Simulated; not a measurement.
# What other settings do to the phonons of Ag3TeF (built on the sites of a database entry of Ag3SI)

Aim: a phonon run on Ag3TeF (built on the sites of a database entry of Ag3SI) at the usual settings, then tests of other inputs against it.

Method: DFT PBE, scalar-relativistic, plane waves, norm-conserving pseudopotentials.

The structure was built from a prototype and need not be the compound's stable phase.

## 1. Starting point

Symmetry: Pm-3m, No. 221, cubic system. Conventional cell: a = 5.275 Å, b = 5.275 Å, c = 5.275 Å, α = 90.00°, β = 90.00°, γ = 90.00°. Nearest to Ag lie 2 Te at 2.64 Å. Nearest to Te lie 6 Ag at 2.64 Å. Nearest to F lie 12 Ag at 3.73 Å. Farther neighbours and most contacts between anions are not listed.

## 2. Linear response at the zone centre

The cell comes from relaxations at this level that are not shown. The zone centre is the only wavevector solved here; it holds the modes that light can see, as far as symmetry allows. The response to a homogeneous field gives the Born charges and the dielectric tensor, and its change with displacement the Raman tensors.

Contents of input.yaml:

```yaml
crystal:
  lattice:
    - [5.2749394314, 0.0, 0.0]
    - [0.0, 5.2749394314, 0.0]
    - [0.0, 0.0, 5.2749394314]
  atoms:
    - { symbol: Ag, position: [0.5, 0.5, 0.0] }
    - { symbol: Ag, position: [0.0, 0.5, 0.5] }
    - { symbol: Ag, position: [0.5, 0.0, 0.5] }
    - { symbol: Te, position: [0.5, 0.5, 0.5] }
    - { symbol: F, position: [0.0, 0.0, 0.0] }
kpoints:
  mp_grid: { grid: [6, 6, 6] }
hamiltonian:
  xc: pbe
  pseudopotentials: { kind: nc }
scf:
  occupations: { method: fixed }
output:
  eigenvalues: true
phonons:
  method: dfpt
  dielectric: true
  rigid_motions: translations
  raman: true
```

Started as:

```bash
dft run input.yaml --threads 8 --pin off --max-ram 14336MiB --backend cpu --events-out ev --progress --plain --runs-dir out
```

Numbers of over 12 decimals in the logs are rounded to 6 here.

Log:

```text
Engine: dft, x86_64-unknown-linux-gnu
Pseudopotentials: kind: nc
Pseudopotential: Ag, nc, valence charge 19, recommended cutoff 960 eV (normal), Ag.nc.paw
Pseudopotential: Te, nc, valence charge 16, recommended cutoff 1120 eV (normal), Te.nc.paw
Pseudopotential: F, nc, valence charge 7, recommended cutoff 1320 eV (normal), F.nc.paw
Functional definition: PBE
  parameter kappa = 0.804
  parameter beta = 0.066725
  exchange = pbe_x(kappa = kappa, mu = beta*pi^2/3)
  correlation = pbe_c(beta = beta)
Crystal: 5 atoms, lattice volume = 146.775 Å³
Basis set: ecut = 1320 eV, 15967 PW (Γ), exchange–correlation on 128×128×128 points (8 copies of the dense FFT grid, shifted against one another)
Bands: 48, of which v1, the nominal top of the filled ones, is band 40 counted from 1 (39 counted from 0)
Symmetry: 48 space group operations
k-points: 80 of 216 (irreducible under 2 space group operations, time reversal used)
Non-local potential: Ag, projectors of the file, l = 0: 2, l = 1: 2, l = 2: 2, l = 3: 1
Non-local potential: Te, projectors of the file, l = 0: 3, l = 1: 3, l = 2: 2, l = 3: 2
Non-local potential: F, projectors of the file, l = 0: 2, l = 1: 2, l = 2: 1
Initial density: superposition of atomic densities (chi_scale 0.1, normalization cell), built separately for each of the 2 bonded fragments (scf.initial_density.interfragment_charge_transfer: auto; true builds it for the cell as a whole; a typed value also counts as a typed key of the start: scf.initial_density.chi_scale says what that changes, if anything)
Initial wavefunctions: pseudopotential atomic-orbital guess
Functional: x = pbe(κ = 0.804, μ = 0.219515), c = pbe(β = 0.066725)
SCF iter   1: F=—  HF=-16292.987783 eV  |F-HF|=—  |Δ(HF+E_count)|=         —  Δρ=6.75e-2  dr2=9.18e0  ethr=3.10e-3  ⟨swp⟩=6.7  Hψ=15425  notcnv=0  defer=437
preconditioner: auto → Resta (q_TF=auto, 2.466 Å⁻¹)  ε∞=5.9  [insulator: Δε(μ)=1.820 eV  Ē_g=9.353 eV  n_scr=32 (ndim 8)  ℏωp=20.8 eV  f_vac=0.250  ε∞_Penn≈5.9]
SCF iter   2: F=—  HF=-16290.340453 eV  |F-HF|=—  |Δ(HF+E_count)|=    2.65e0  Δρ=2.58e-2  dr2=1.58e0  ethr=3.10e-3  ⟨swp⟩=3.4  Hψ=6787  notcnv=0  defer=464
SCF iter   3: F=—  HF=-16289.858477 eV  |F-HF|=—  |Δ(HF+E_count)|=   4.82e-1  Δρ=1.30e-2  dr2=6.19e-1  ethr=1.98e-3  ⟨swp⟩=2.8  Hψ=4882  notcnv=0  defer=460
SCF iter   4: F=—  HF=-16289.633234 eV  |F-HF|=—  |Δ(HF+E_count)|=   2.25e-1  Δρ=8.14e-3  dr2=9.74e-2  ethr=7.74e-4  ⟨swp⟩=3.6  Hψ=5350  notcnv=0  defer=470
SCF iter   5: F=—  HF=-16289.655934 eV  |F-HF|=—  |Δ(HF+E_count)|=   2.27e-2  Δρ=8.05e-3  dr2=1.17e-1  ethr=1.22e-4  ⟨swp⟩=3.2  Hψ=7049  notcnv=0  defer=472
SCF iter   6: F=—  HF=-16289.640775 eV  |F-HF|=—  |Δ(HF+E_count)|=   1.52e-2  Δρ=4.89e-3  dr2=4.60e-2  ethr=1.22e-4  ⟨swp⟩=1.5  Hψ=4474  notcnv=0  defer=471
SCF iter   7: F=—  HF=-16289.632669 eV  |F-HF|=—  |Δ(HF+E_count)|=   8.11e-3  Δρ=1.01e-3  dr2=2.42e-3  ethr=5.75e-5  ⟨swp⟩=2.1  Hψ=4207  notcnv=0  defer=470
SCF iter   8: F=—  HF=-16289.632473 eV  |F-HF|=—  |Δ(HF+E_count)|=   1.95e-4  Δρ=2.14e-4  dr2=4.39e-5  ethr=3.03e-6  ⟨swp⟩=2.0  Hψ=6291  notcnv=0  defer=473
SCF iter   9: F=—  HF=-16289.633392 eV  |F-HF|=—  |Δ(HF+E_count)|=   9.18e-4  Δρ=1.17e-4  dr2=2.57e-5  ethr=5.49e-8  ⟨swp⟩=3.0  Hψ=7227  notcnv=0  defer=470
SCF iter  10: F=—  HF=-16289.633388 eV  |F-HF|=—  |Δ(HF+E_count)|=   3.66e-6  Δρ=4.84e-5  dr2=5.32e-6  ethr=3.22e-8  ⟨swp⟩=2.3  Hψ=4869  notcnv=0  defer=468
SCF iter  11: F=—  HF=-16289.633387 eV  |F-HF|=—  |Δ(HF+E_count)|=   9.48e-7  Δρ=1.34e-5  dr2=3.48e-7  ethr=6.66e-9  ⟨swp⟩=2.0  Hψ=4544  notcnv=0  defer=467
SCF iter  12: F=—  HF=-16289.633387 eV  |F-HF|=—  |Δ(HF+E_count)|=   5.74e-8  Δρ=4.10e-6  dr2=1.76e-8  ethr=4.35e-10  ⟨swp⟩=2.4  Hψ=5490  notcnv=0  defer=468
SCF iter  13: F=—  HF=-16289.633387 eV  |F-HF|=—  |Δ(HF+E_count)|=   2.89e-9  Δρ=1.25e-6  dr2=1.66e-9  ethr=2.20e-11  ⟨swp⟩=2.4  Hψ=6964  notcnv=0  defer=468
SCF iter  14: F=—  HF=-16289.633387 eV  |F-HF|=—  |Δ(HF+E_count)|=  3.17e-10  Δρ=4.83e-7  dr2=2.50e-10  ethr=2.08e-12  ⟨swp⟩=3.0  Hψ=8364  notcnv=0  defer=468
SCF iter  15: F=-16289.633387 eV  HF=-16289.633387 eV  |F-HF|=3.64e-11  |Δ(HF+E_count)|=  2.55e-11  Δρ=2.37e-7  dr2=5.55e-11  ethr=1.00e-12  ⟨swp⟩=25.3  Hψ=36939  notcnv=0
SCF 1 converged in 15 iterations: F = -16289.633387 eV  dr2 = 5.55e-11
DFPT response loops at Γ: preconditioner auto → none (the input reference at scf.mixing.eps_inf says where Resta's filter doesn't serve); β = 0.50; Broyden in place of MSR1
── the response to a field inside a basis, on 8×8×8 k-points: an SCF that follows is theirs, and a resumed run solves both again ──
Bands: 41, of which v1, the nominal top of the filled ones, is band 40 counted from 1 (39 counted from 0)
k-points: 20
Initial density: handed on by an earlier stage of this run
Initial wavefunctions: pseudopotential atomic-orbital guess (no wavefunctions were taken with the density)
Eigensolver: Dense (20 Hₖ)
SCF iter   1: F=—  HF=-16289.392227 eV  |F-HF|=—  |Δ(HF+E_count)|=         —  Δρ=5.83e-4  dr2=1.14e-4  ethr=1.00e-1
preconditioner: auto → Resta (q_TF=auto, 2.466 Å⁻¹)  ε∞=12.1  [insulator: Δε(μ)=1.431 eV  Ē_g=6.242 eV  n_scr=32 (ndim 8)  ℏωp=20.8 eV  f_vac=0.265  ε∞_Penn≈12.1]
SCF iter   2: F=—  HF=-16289.392235 eV  |F-HF|=—  |Δ(HF+E_count)|=   7.64e-6  Δρ=2.76e-4  dr2=3.43e-5  ethr=1.43e-7
SCF iter   3: F=—  HF=-16289.392244 eV  |F-HF|=—  |Δ(HF+E_count)|=   8.93e-6  Δρ=1.36e-4  dr2=1.60e-5  ethr=4.29e-8
SCF iter   4: F=—  HF=-16289.392242 eV  |F-HF|=—  |Δ(HF+E_count)|=   2.07e-6  Δρ=3.06e-5  dr2=1.51e-6  ethr=2.00e-8
SCF iter   5: F=—  HF=-16289.392242 eV  |F-HF|=—  |Δ(HF+E_count)|=   1.46e-7  Δρ=8.86e-6  dr2=2.23e-7  ethr=1.89e-9
SCF iter   6: F=—  HF=-16289.392242 eV  |F-HF|=—  |Δ(HF+E_count)|=   4.47e-8  Δρ=3.43e-6  dr2=3.33e-8  ethr=2.78e-10
SCF iter   7: F=—  HF=-16289.392242 eV  |F-HF|=—  |Δ(HF+E_count)|=   3.98e-8  Δρ=8.39e-7  dr2=1.87e-9  ethr=4.16e-11
SCF iter   8: F=-16289.392242 eV  HF=-16289.392242 eV  |F-HF|=1.76e-10  |Δ(HF+E_count)|=   3.66e-9  Δρ=2.22e-7  dr2=9.27e-11  ethr=2.33e-12
SCF 1 converged in 8 iterations: F = -16289.392242 eV  dr2 = 9.27e-11
DFPT response loops at Γ: mixed as the last ones told, above
DFPT response loops at Γ: mixed as the last ones told, above
WARN: field response: ε∞ stands inside a basis, on 8×8×8 points; the force constants stand on the 6×6×6 k-mesh, whose period is 13.61 times the interband length at k = (0.0000, -0.5000, -0.5000), direct gap 1.700 eV, under 14: take them and everything formed from them as unconverged, and compare with a denser kpoints.mp_grid
SCF converged after 15 iterations
Free energy (F): -16289.633387 eV
Harris-Foulkes:  -16289.633387 eV  (|F-HF|=3.64e-11)
Internal energy: -16289.633387 eV  (E = F + TS)
E sigma→0 (E₀):  -16289.633387 eV
Fermi energy:    5.629035 eV
--- Per-component energies (eV) ---
  E_band       = -1626.864649
  E_kinetic    = 6474.987214
  E_local      = -16470.575206  (includes V_loc(G=0)·N_el)
  E_nonlocal   = -1110.259457
  E_hartree    = 5830.307824
  E_xc         = -2798.180145
  E_vxc        = -2181.633448  (∫ρ·V_xc dr)
  E_ewald      = -8215.913616
  E_smearing   = -0.000000  (= −TS)
  E_closure    = -0.000000  (closes the sum)
  Σ components = -16289.633387   (vs F -16289.633387, Δ=0.00e0)
--- Band table (eV; the first three rows and the last of 80) ---
  k-point 0: bands = [... 36 lower, 2.8354, 5.4806, 5.4806, 5.4806, 6.8343, 7.6223, 7.6223, 12.4534, ... 4 higher]
  k-point 1: bands = [... 36 lower, 3.2048, 5.4159, 5.4847, 5.4847, 7.1298, 7.6600, 8.1607, 12.1235, ... 4 higher]
  k-point 2: bands = [... 36 lower, 3.6461, 5.3136, 5.4886, 5.4886, 7.2969, 7.7438, 9.8352, 11.4084, ... 4 higher]
  k-point 79: bands = [... 36 lower, 4.6043, 5.2635, 5.2635, 5.2635, 8.5838, 8.5838, 8.5838, 12.4750, ... 4 higher]
--- Phonons (Γ-DFPT): 4 representative perturbations + reference, on 80 of 216 k-points (Σ response iterations 17) ---
  k mesh reduced under 2 symmetry operations, with k and −k counted as one. Each operation leaves every solved perturbation unchanged. A smaller set is not considered because the run solves the response to a homogeneous field
  ASR residual: 1.101e-3 → 0.000e0 eV/Å²; symmetrization residual: 1.188e-5 eV/Å²
  ASR residual per site (eV/Å²): 1.10e-3 1.10e-3 1.10e-3 1.83e-4 3.38e-4
  Γ frequencies (cm⁻¹): -116.56 -116.56 -116.56 -57.09 -57.09 -57.09 -52.53 -52.53 -52.53 0.00 0.00 0.00 217.84 217.84 217.84
  ε∞ (high-frequency dielectric tensor):
        5.592934     0.000000     0.000000
        0.000000     5.592934     0.000000
        0.000000     0.000000     5.592934
  softest optical mode at Γ: -116.56 cm⁻¹; the repairs (sum rule, projections) moved no ω² at Γ by more than (2.72 cm⁻¹)²
  Born effective charges Z* (e; rows j = field, columns β = displacement):
    site 0:
         0.64713    0.00000    0.00000
        -0.00000    0.64713   -0.00000
        -0.00000    0.00000    0.99149
    site 1:
         0.99149    0.00000    0.00000
         0.00000    0.64713    0.00000
        -0.00000    0.00000    0.64713
    site 2:
         0.64713   -0.00000    0.00000
        -0.00000    0.99149    0.00000
        -0.00000    0.00000    0.64713
    site 3:
        -0.57343    0.00000    0.00000
         0.00000   -0.57343    0.00000
         0.00000    0.00000   -0.57343
    site 4:
        -1.71231   -0.00000    0.00000
        -0.00000   -1.71231    0.00000
        -0.00000    0.00000   -1.71231
  Z* charge neutrality: 3.072e-3 e pre-enforcement
  solved inside a basis spanned on kpoints, on 8×8×8 k-points transformed towards the longest dipole: ε∞ is read to err by 3.0e-2, Z* by 2.8e-2 e (field_mesh: kpoints solves on kpoints); Z* is corrected for what the basis lacks
  Raman tensors (in the event stream and the table raman_tensors.tsv): an entry may err by 6.6e-2 Å², one of the second-order susceptibility by 9.5e-18 pm/V (basis, points and sum rule); their sum over the sites missed zero by 7.205e-19 Å² ahead of its enforcement
  optical modes at Γ without the LO–TO term, one row a degenerate level:
      ω (cm⁻¹)  modes    IR ((D/Å)²/amu)  static Raman (Å⁴/amu)  depolarisation
       -116.56      3            10.6475                 0.0000               —
        -57.09      3             0.0000                 0.0000               —
        -52.53      3             0.7298                 0.0000               —
        217.84      3             0.6507                 0.0000               —
  optical modes at Γ + LO–TO along q̂ = [1.0000, 0.0000, 0.0000]:
      ω (cm⁻¹)  modes    IR ((D/Å)²/amu)  static Raman (Å⁴/amu)  depolarisation
       -116.56      2             7.0983                 0.0000               —
        -77.16      1             1.7459                 0.0000               —
        -57.09      3             0.0000                 0.0000               —
        -52.53      2             0.4865                 0.0000               —
        -25.41      1             1.9553                 0.0000               —
        217.84      2             0.4338                 0.0000               —
        219.38      1             0.3081                 0.0000               —
  optical modes at Γ + LO–TO along q̂ = [0.0000, 1.0000, 0.0000]:
      ω (cm⁻¹)  modes    IR ((D/Å)²/amu)  static Raman (Å⁴/amu)  depolarisation
       -116.56      2             7.0983                 0.0000               —
        -77.16      1             1.7459                 0.0000               —
        -57.09      3             0.0000                 0.0000               —
        -52.53      2             0.4865                 0.0000               —
        -25.41      1             1.9553                 0.0000               —
        217.84      2             0.4338                 0.0000               —
        219.38      1             0.3081                 0.0000               —
  optical modes at Γ + LO–TO along q̂ = [0.0000, 0.0000, 1.0000]:
      ω (cm⁻¹)  modes    IR ((D/Å)²/amu)  static Raman (Å⁴/amu)  depolarisation
       -116.56      2             7.0983                 0.0000               —
        -77.16      1             1.7459                 0.0000               —
        -57.09      3             0.0000                 0.0000               —
        -52.53      2             0.4865                 0.0000               —
        -25.41      1             1.9553                 0.0000               —
        217.84      2             0.4338                 0.0000               —
        219.38      1             0.3081                 0.0000               —
```

Elapsed: 5.3 min, on 8 threads of Intel Xeon 6975P-C (Granite Rapids), shared host; peak memory 9.6 GiB; 39 min of CPU time.

The column dr2 measures how far the density is from self-consistency, as an energy; F and HF (Harris–Foulkes) agree once it is small.

Numbers from this step:

```
gap on the k-mesh                                       : 1.205 eV
volume per atom                                         : 29.36 Å³
sum-rule residual before enforcement                    : 0.001101 eV/Å²
miss of the charge sum rule                             : 0.003072 e
estimated error of the dielectric tensor                : 0.03030
estimated error of the Born charges                     : 0.02843 e
point group                                             : m-3m
highest optical mode at the zone centre (no LO-TO term) : 217.8 cm⁻¹
lowest optical zone-centre mode                         : -116.6 cm⁻¹
mean high-frequency dielectric constant                 : 5.593
largest Born charge (third of the trace)                : -1.712 e
top of the zone-centre spectrum with the field          : 219.4 cm⁻¹
```

(Part 1 of 2 ends here.)

[Logs are printed without paths, hosts, clocks, repeated set-up lines and the standing remarks that a program may print on its own settings, such as how far it seeks lower states.]

[Hosts, paths, dates, database ids (printed as entryN), source tags and the programs' standing remarks are cut or masked in the printed files.]
